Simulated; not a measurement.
**λ, α²F and ρ(T) of ThIn3 (Pm-3m)**

Question: is the lattice of ThIn3 (Pm-3m) stable, and if so, what are its coupling constant and resistivity?

Method: DFT PBEsol, scalar-relativistic, plane waves, PAW.

### 1. Starting point

The structure is cubic, space group Pm-3m (No. 221). Conventional cell: a = 4.960 Å, b = 4.960 Å, c = 4.960 Å, α = 90.00°, β = 90.00°, γ = 90.00°. Nearest to Th lie 12 In at 3.51 Å. Nearest to In lie 8 In at 3.51 Å and 4 Th at 3.51 Å. Farther neighbours are not listed.

### 2. Ground state at the measured cell

The cubic cell is held at the measured volume, so this step is a single point, with the mesh and smearing of its input.

File input.yaml:

```yaml
crystal:
  lattice:
    - [4.96, 0.0, 0.0]
    - [0.0, 4.96, 0.0]
    - [0.0, 0.0, 4.96]
  atoms:
    - { symbol: Th, position: [0.0, 0.0, 0.0] }
    - { symbol: In, position: [0.0, 0.5, 0.5] }
    - { symbol: In, position: [0.5, 0.0, 0.5] }
    - { symbol: In, position: [0.5, 0.5, 0.0] }
kpoints:
  mp_grid: { grid: [6, 6, 6] }
hamiltonian:
  xc: pbesol
scf:
  occupations: { method: gaussian, width: 0.1 }
output:
  forces: true
  stress: true
  eigenvalues: true
  write_density: true
  write_potential: true
  elf: true
  volumetric_format: npy
```

Command:

```console
$ dft run input.yaml --threads 8 --pin off --max-ram 20480MiB --backend cpu --events-out ev --progress --plain --runs-dir out
```

Numbers of over 12 decimals in the logs are rounded to 6 here.

The log of the run:

```text
Engine: dft, aarch64-unknown-linux-gnu
Pseudopotentials: kind: paw
Pseudopotential: Th, paw, valence charge 12, recommended cutoff 420 eV (normal), Th.paw
Pseudopotential: In, paw, valence charge 13, recommended cutoff 420 eV (normal), In.paw
Functional definition: PBEsol
  exchange = pbesol_x
  correlation = pbesol_c
Crystal: 4 atoms, lattice volume = 122.024 Å³
Basis set: ecut = 420 eV, 2373 PW (Γ), exchange–correlation on 72×72×72 points (8 copies of the dense FFT grid, shifted against one another)
Bands: 31, of which v1, the nominal top of the filled ones, is band 26 counted from 1 (25 counted from 0)
Symmetry: 48 space group operations
Space group: Pm-3m (ITA 221), of the structure as read, at distance tolerance 5.0e-5 Å
k-points: 20 of 216
Non-local potential: Th, projectors of the file, l = 0: 3, l = 1: 2, l = 2: 2, l = 3: 3
Non-local potential: In, projectors of the file, l = 0: 2, l = 1: 2, l = 2: 2, l = 3: 2
PAW form: soft (Blöchl's): semilocal exchange-correlation on the pseudo side does not see the compensation charge
PAW frozen core: Th, regenerated for the run's functional, and the local potential with it (the file was generated under x = pbe(κ = 0.804, μ = 0.219515), c = pbe(β = 0.066725))
PAW frozen core: In, regenerated for the run's functional, and the local potential with it (the file was generated under x = pbe(κ = 0.804, μ = 0.219515), c = pbe(β = 0.066725))
PAW one-centre angular grid: Th, 590 points (default); XC on 64 Gauss nodes
PAW one-centre angular grid: In, 590 points (default); XC on 64 Gauss nodes
Initial density: superposition of atomic densities (neutral atoms: chi_scale 0, normalization atom), corrected by the library's trained network
Initial wavefunctions: pseudopotential atomic-orbital guess
Functional: x = pbesol(κ = 0.804, μ = 0.123457), c = pbesol(β = 0.046)
SCF iter   1: F=—  HF=-29633.256241 eV  |F-HF|=—  |Δ(HF+E_count)|=         —  Δρ=2.63e-3  dr2=7.87e-3  ethr=1.77e-3  ⟨swp⟩=6.0  Hψ=2441  notcnv=0
preconditioner: auto → Kerker (q_TF=auto, 2.359 Å⁻¹)  [metal: Δε(μ)=0.076 eV  Ē_g=12.769 eV  σ=0.100 eV  W_gap=0.39  n_scr=26 (ndim 8)  ℏωp=23.5 eV  f_vac=0.000  D(μ)=3.22/eV (n_scr^D=18)]
SCF iter   2: F=—  HF=-29633.252136 eV  |F-HF|=—  |Δ(HF+E_count)|=   4.10e-3  Δρ=1.17e-3  dr2=2.11e-3  ethr=1.54e-5  ⟨swp⟩=2.2  Hψ=1256  notcnv=0
SCF iter   3: F=—  HF=-29633.251700 eV  |F-HF|=—  |Δ(HF+E_count)|=   4.36e-4  Δρ=3.18e-4  dr2=2.36e-4  ethr=4.13e-6  ⟨swp⟩=2.0  Hψ=1028  notcnv=0
SCF iter   4: F=—  HF=-29633.251649 eV  |F-HF|=—  |Δ(HF+E_count)|=   5.04e-5  Δρ=8.95e-5  dr2=1.65e-5  ethr=4.63e-7  ⟨swp⟩=2.0  Hψ=729  notcnv=0
SCF iter   5: F=—  HF=-29633.251654 eV  |F-HF|=—  |Δ(HF+E_count)|=   4.53e-6  Δρ=3.70e-5  dr2=1.78e-6  ethr=3.24e-8  ⟨swp⟩=2.0  Hψ=1038  notcnv=0
SCF iter   6: F=-29633.251653 eV  HF=-29633.251653 eV  |F-HF|=4.12e-8  |Δ(HF+E_count)|=   2.52e-7  Δρ=9.09e-6  dr2=9.32e-8  ethr=1.96e-10  ⟨swp⟩=10.8  Hψ=4987  notcnv=0
SCF 1 converged in 6 iterations: F = -29633.251653 eV  dr2 = 9.32e-8
  greatest PAW one-centre occupation: 0.982 electrons in one spin orbital (limit 2), on the In atom at site 1 (counted from 0), in its partial waves of l = 2
SCF converged after 6 iterations
Free energy (F): -29633.251653 eV
Harris-Foulkes:  -29633.251653 eV  (|F-HF|=4.12e-8)
Internal energy: -29633.234925 eV  (E = F + TS)
E sigma→0 (E₀):  -29633.243289 eV
Entropy (-TS):   -0.016728 eV (-4.182 meV/atom)
Fermi energy:    10.343752 eV
--- Per-component energies (eV) ---
  E_band       = -130.372737
  E_kinetic    = 943.037830
  E_local      = -3814.290121  (includes V_loc(G=0)·N_el)
  E_nonlocal   = 1260.459320
  E_hartree    = 1450.721317
  E_xc         = -1023.720702
  E_vxc        = -473.596528  (∫ρ·V_xc dr)
  E_paw        = -24120.236414  (= ΣΔE_a)
  E_vpaw       = -947.431302  (= ΣTr[D̂ρ^β])
  E_aug_tail   = 0.000075  (compensation charges beyond the density's cutoff)
  E_ewald      = -4330.051266
  E_core_change = 0.845036  (= ΣΔE_core)
  E_smearing   = -0.016728  (= −TS)
  E_closure    = 0.000000  (closes the sum)
  Σ components = -29633.251653   (vs F -29633.251653, Δ=0.00e0)
--- Forces (eV/Å), atoms counted from 1 ---
  atom   1  Th    -0.00000000     0.00000000     0.00000000
  atom   2  In     0.00000000    -0.00000000    -0.00000000
  atom   3  In     0.00000000    -0.00000000     0.00000000
  atom   4  In     0.00000000    -0.00000000    -0.00000000
  max |Σ_I F_I| component: 1.48e-28 eV/Å
--- Stress (GPa, compression-positive) ---
       -8.853108       0.000000       0.000000
       -0.000000      -8.853108       0.000000
        0.000000       0.000000      -8.853108
  P = ⅓ Tr σ = -8.8531 GPa (-88.531 kbar)
--- Band table (eV; the first three rows and the last of 20) ---
  k-point 0: bands = [... 22 lower, 9.1864, 9.1864, 9.1864, 11.0531, 11.0531, 11.0531, 11.7248, 11.8303, ... 1 higher]
  k-point 1: bands = [... 22 lower, 9.1134, 9.1134, 9.4794, 10.5815, 10.8662, 10.8662, 11.7095, 11.8224, ... 1 higher]
  k-point 2: bands = [... 22 lower, 8.9178, 8.9178, 9.5960, 10.2723, 10.7930, 10.7930, 11.6896, 11.8253, ... 1 higher]
  k-point 19: bands = [... 22 lower, 7.4009, 8.8766, 8.8766, 8.8766, 11.6071, 11.6071, 11.6071, 11.7235, ... 1 higher]
```

Wall time 1.1 s (8 threads of Arm Neoverse V1, shared host); peak memory 0.55 GiB.

The column dr2 measures how far the density is from self-consistency, as an energy; F and HF (Harris–Foulkes) agree once it is small.

Numbers from this step:

```
pressure          : -8.853 GPa
volume per atom   : 30.51 Å³/atom
metallic on mesh  : yes
gap on the k-mesh : 0 eV
```

Valence density in the ac plane at fractional y = 0.000, with atoms of Th and In within 0.2 Å of it. It is the smooth field of the valence electrons, not physical close to the nuclei.

Ten steps, logarithmic in the rise over the least value, from '0' (0 e/Å³) to '9' (11 e/Å³), each cell a mean:
```
45531000002455
55420000001355
44210011001234
21111122211112
00012355421000
00013688742000
00013799852100
00013689852100
00012467631000
11011233321001
33211111111123
55320000001245
55531000001455
35531000002454
```
Columns run along a (5.0 Å), rows up along c (5.0 Å). Atoms in or near the plane, at fractional coordinates: Th at (0.00, 0.00), In at (0.50, 0.50).

ELF in the ac plane at fractional y = 0.000, with atoms of Th and In within 0.2 Å of it. It is the smooth field of the valence electrons, not physical close to the nuclei.

Ten even steps from '_' (0.00) to '@' (0.79), each cell a mean:
```
..**@@**....----::..--%%@@--
%%@@%%==..::====--::::**@@@@
@@%%++::--========--::--**%%
----::--====------==--::::--
....::==------------==--::..
::--====--::..__..----==--::
----====--::______----====--
::--====--::____..----====--
..::--==----::::::--====::..
....::--==----------==--....
##++--::--==========--::==**
@@@@##--::--======::::++%%@@
==%%@@++..::------..--%%@@**
__==@@##....::--::..--@@%%..
```
Columns run along a (5.0 Å), rows up along c (5.0 Å). Atoms in or near the plane, at fractional coordinates: Th at (0.00, 0.00), In at (0.50, 0.50).

Electrostatic potential energy in the ac plane at fractional y = 0.000, with atoms of Th and In within 0.2 Å of it. With pseudopotentials it is smooth inside the atoms' cores, unlike the true potential.

Values in eV, 14 rows by 14 columns, each cell a mean:
```
-79 -70 -36  -5   7  12  13  14  13  10   3 -16 -53 -77
-59 -44 -17   1   9  12  13  13  13  11   6  -5 -28 -53
-20 -12  -1   6  10  11  11  11  11  11   9   4  -5 -16
  2   4   7  10  10   8   6   5   7   9  10   9   6   3
 10  10  11  11   7  -2 -14 -17 -10   3   9  11  11  10
 13  13  12  10   2 -20 -31 -32 -28 -10   7  11  13  13
 14  14  13  10  -3 -26 -34 -33 -32 -17   5  11  13  14
 13  13  13  10  -1 -24 -33 -34 -31 -14   6  11  13  13
 12  12  12  10   5 -11 -24 -26 -20  -2   8  11  12  12
  6   8   9  10   9   5  -1  -3   2   7  10  10   9   7
 -7  -3   3   8  10  10  10  10  10  11  10   6   1  -5
-42 -28  -9   3   9  12  13  13  12  11   7  -1 -17 -36
-74 -61 -28  -3   8  12  13  14  13  10   4 -12 -44 -70
-79 -74 -42  -7   6  12  13  14  13  10   2 -20 -59 -79
```
Columns run along a (5.0 Å; values clipped at the 3rd and 97th percentile), rows up along c (5.0 Å). Atoms in or near the plane, at fractional coordinates: Th at (0.00, 0.00), In at (0.50, 0.50).

### 3. Ground state at the measured cell

The cubic cell is held at the measured volume, so this step is a single point, with the mesh and smearing of its input.

input.yaml, the sections that differ from step 2:

```yaml
scf:
  occupations: { method: methfessel_paxton, width: 0.2 }
output:
  forces: true
  stress: true
  eigenvalues: true
# crystal, kpoints, hamiltonian: as in step 2
```

The log of the run:

```text
[the first part of the log is left out]
Fermi energy:    10.355827 eV
[...]
--- Stress (GPa, compression-positive) ---
       -8.867859       0.000000       0.000000
        0.000000      -8.867859       0.000000
        0.000000       0.000000      -8.867859
  P = ⅓ Tr σ = -8.8679 GPa (-88.679 kbar)
--- Band table (eV; the first three rows and the last of 20) ---
[...]
```

Elapsed: 0.89 s, on 8 threads; peak memory 0.54 GiB.

This step gave:

* pressure: -8.868 GPa

At -8.9 GPa the cell is away from the equilibrium volume of this level: left free, it would shrink.

### 4. Lattice stability: q 2×2×2, k 4×4×4

Before any scattering is computed, the phonons show whether the structure is a minimum.

input.yaml, the sections that differ from step 3:

```yaml
kpoints:
  mp_grid: { grid: [4, 4, 4] }
output:
  eigenvalues: true
phonons:
  method: dfpt
  qmesh: [2, 2, 2]
  temperatures: { t_max: 400, t_step: 50 }
  qpath:
    path:
      - [[0.0, 0.0, 0.0], [0.0, 0.5, 0.0], [0.5, 0.5, 0.0], [0.0, 0.0, 0.0], [0.5, 0.5, 0.5], [0.0, 0.5, 0.0]]
      - [[0.5, 0.5, 0.5], [0.5, 0.5, 0.0]]
    npoints: 10
# crystal, hamiltonian, scf: as in step 3
```

The log of the run:

```text
[...]
Crystal: 4 atoms, lattice volume = 122.024 Å³
Basis set: ecut = 420 eV, 2373 PW (Γ), exchange–correlation on 72×72×72 points (8 copies of the dense FFT grid, shifted against one another)
Bands: 31, of which v1, the nominal top of the filled ones, is band 26 counted from 1 (25 counted from 0)
Symmetry: 48 space group operations
k-points: 10 of 64
[...]
SCF iter   1: F=—  HF=-29633.233875 eV  |F-HF|=—  |Δ(HF+E_count)|=         —  Δρ=2.82e-3  dr2=7.05e-3  ethr=1.77e-3  ⟨swp⟩=5.1  Hψ=1190  notcnv=0
[...]
SCF iter  10: F=-29633.230999 eV  HF=-29633.230999 eV  |F-HF|=7.28e-12  |Δ(HF+E_count)|=  7.28e-12  S|Δr|=    0.00e0  Δρ=2.22e-8  dr2=7.35e-13  ethr=1.00e-12  ⟨swp⟩=6.2  Hψ=1444  notcnv=0
SCF 1 converged in 10 iterations: F = -29633.230999 eV  dr2 = 7.35e-13
[...]
phonons: the bands overlap, so this run is a metal and interpolates without the dipole-dipole term. If the crystal is really an insulator or semiconductor, its LO-TO splitting is missing
NSCF: frozen V_eff on 10 k-points
[...]
DFPT response loops at q = (0, 0, 0) (fractional): preconditioner auto → Kerker (q_TF=auto, 2.359 Å⁻¹) (partly filled bands, converged f_vac=0.000); β = 1.00, the filter's whole step (`scf.mixing.beta` (0.50) is not read by the response loops under this deck's `scf.mixing.preconditioner`; to damp them name `kerker` or `kerker_dos`, under which they read `scf.mixing.beta`, and type it under 1.00, their step now; both keys bind the ground state too); Broyden in place of MSR1
[...]
SCF converged after 10 iterations
Stability not checked: this state was not tested for a lower state beside it, because cold or Methfessel-Paxton smearing, or corrected tetrahedra, fill the levels in a way that the test cannot read (fill_not_monotonic; see scf.lower_state_search)
Free energy (F): -29633.230999 eV
[...]
Internal energy: -29633.196513 eV  (E = F + TS)
E sigma→0 (E₀):  -29633.222377 eV
Entropy (-TS):   -0.034486 eV (-8.622 meV/atom)
Fermi energy:    10.214876 eV
[...]
--- Band table (eV; the first three rows and the last of 10) ---
  k-point 0: bands = [... 22 lower, 9.1871, 9.1871, 9.1871, 11.0682, 11.0682, 11.0682, 11.7489, 11.8440, ... 1 higher]
  k-point 1: bands = [... 22 lower, 9.0247, 9.0247, 9.8255, 10.1072, 10.8081, 10.8081, 11.7220, 11.8415, ... 1 higher]
  k-point 2: bands = [... 22 lower, 8.8122, 8.8122, 8.9900, 10.8451, 10.8451, 11.3294, 11.3389, 11.7058, ... 1 higher]
  k-point 9: bands = [... 22 lower, 7.3932, 8.8797, 8.8797, 8.8797, 11.6261, 11.6261, 11.6261, 11.7416, ... 1 higher]
--- Phonons (Γ-DFPT): 3 representative perturbations + reference (Σ response iterations 9) ---
  ASR residual: 1.852e-5 → 0.000e0 eV/Å²; symmetrization residual: 2.006e-5 eV/Å²
  ASR residual per site (eV/Å²): 1.82e-5 1.85e-5 1.85e-5 1.85e-5
  Γ frequencies (cm⁻¹): 0.00 0.00 0.00 44.10 44.10 44.10 71.02 71.02 71.02 90.53 90.53 90.53
--- Phonons (arbitrary-q DFPT): 4 irreducible q on the 2×2×2 mesh ---
  q = [0.0000, 0.0000, 0.0000] (star 1, of the zone-centre solve; hermiticity 1.18e-5, symmetrization 1.21e-11): -0.00 -0.00 0.00 44.10 44.10 44.10 71.02 71.02 71.02 90.53 90.53 90.53
  q = [0.0000, 0.0000, -0.5000] (star 3, 7 solved perturbations in 171 linear systems a pass and spin channel, the states on 27 of 64 k-point pairs; hermiticity 8.87e-5, symmetrization 1.17e-11): 36.95 36.95 37.05 51.64 51.64 52.58 55.40 64.37 72.01 72.01 79.04 79.04
[...]
sum rule: each row above includes the acoustic sum rule's correction from the zone centre's row sums; it moved no ω² by more than (0.21 cm⁻¹)²
  mesh force constants: q→R imaginary residual 1.19e-17; ASR residual 1.852e-5 → 0.000e0 eV/Å²; symmetrization residual 1.039e-15 eV/Å²
  interpolated dispersion: 62 rows × 12 modes
  density of states and harmonic sums: on the 14×14×14 q-mesh, interpolated from the force constants of a 2×2×2 supercell (no non-analytic term)
  largest difference from the sums on the solved wave vectors: F 3.38e-2 eV, S 1.17e-4 and C_V 3.22e-5 eV/K
  zero-point energy: 0.042637 eV/cell   skipped modes (ω ≤ 0): 3   left out of the sums: 9.11e-5 of the cell's modes: C_V's classical limit lies that fraction below 3 k_B per atom; for a crystal, a wire or a layer, F and S can be off by more, and a phonons.interpolated_qmesh denser along its periods is the remedy for the sampling
```

It took 43 s on 8 threads; peak memory 0.87 GiB; 5.1 min of CPU time.

This step gave:

| Quantity | Value |
| --- | --- |
| zero point energy | 0.04264 eV/cell |
| share of imaginary modes in the plain interpolation between solved wavevectors | 0 |
| highest frequency, solved or plainly interpolated | 91.42 cm⁻¹ |
| Debye temperature (second moment) | 111 K |

Solved on the 2×2×2 mesh alone; all other wavevectors are interpolated. Phonon branches along the path, in cm⁻¹:

```tsv
point	branch 1	branch 2	branch 3	branch 4	branch 9	branch 10	branch 11	branch 12
Γ	0	0	0	44	71	90	90	90
halfway	23	24	24	49	71	80	85	85
X	37	37	37	52	72	72	79	79
halfway	34	35	47	48	71	74	75	77
M	34	34	39	42	65	78	78	78
halfway	19	35	38	48	69	79	80	81
Γ	0	0	0	44	71	90	90	90
halfway	30	30	48	48	65	75	83	83
R	28	28	46	46	62	91	91	91
halfway	38	39	43	44	64	78	80	84
X	37	37	37	52	72	72	79	79
jump to R	28	28	46	46	62	91	91	91
halfway	36	37	42	42	60	84	84	86
M	34	34	39	42	65	78	78	78
```

Lowest modes at the softest wavevector of the mesh. Modes at q = (0.500, 0.500, 0.500), with each element's share of the kinetic energy:

```tsv
mode	frequency (cm⁻¹)	Th %	In %
1	28.3	0	100
2	28.3	0	100
3	46.1	58	42
4	46.1	58	42
5	46.1	58	42
6	54.4	0	100
```

Displacements in mode 2 (28.3 cm⁻¹), the largest set to 1, in the home cell:
```
Th1  0.00  0.00  0.00
In2  0.75  0.00  0.00
In3  0.00  0.25  0.00
In4  0.00  0.00 -1.00
```

Displacements in mode 6 (54.4 cm⁻¹), the largest set to 1, in the home cell:
```
Th1  0.00  0.00  0.00
In2  0.00  0.13  0.05
In3 -0.13  0.00 -1.00
In4 -0.05  1.00  0.00
```

Among the solved wavevectors the lowest mode, translations apart, is 28.3 cm⁻¹, so these are real on this k mesh.

(Continued in part 2 of 3.)

[Logs are printed without paths, hosts, clocks, repeated set-up lines and the standing remarks that a program may print on its own settings, such as how far it seeks lower states.]

[Hosts, paths, dates, database ids (printed as entryN), source tags and the programs' standing remarks are cut or masked in the printed files.]
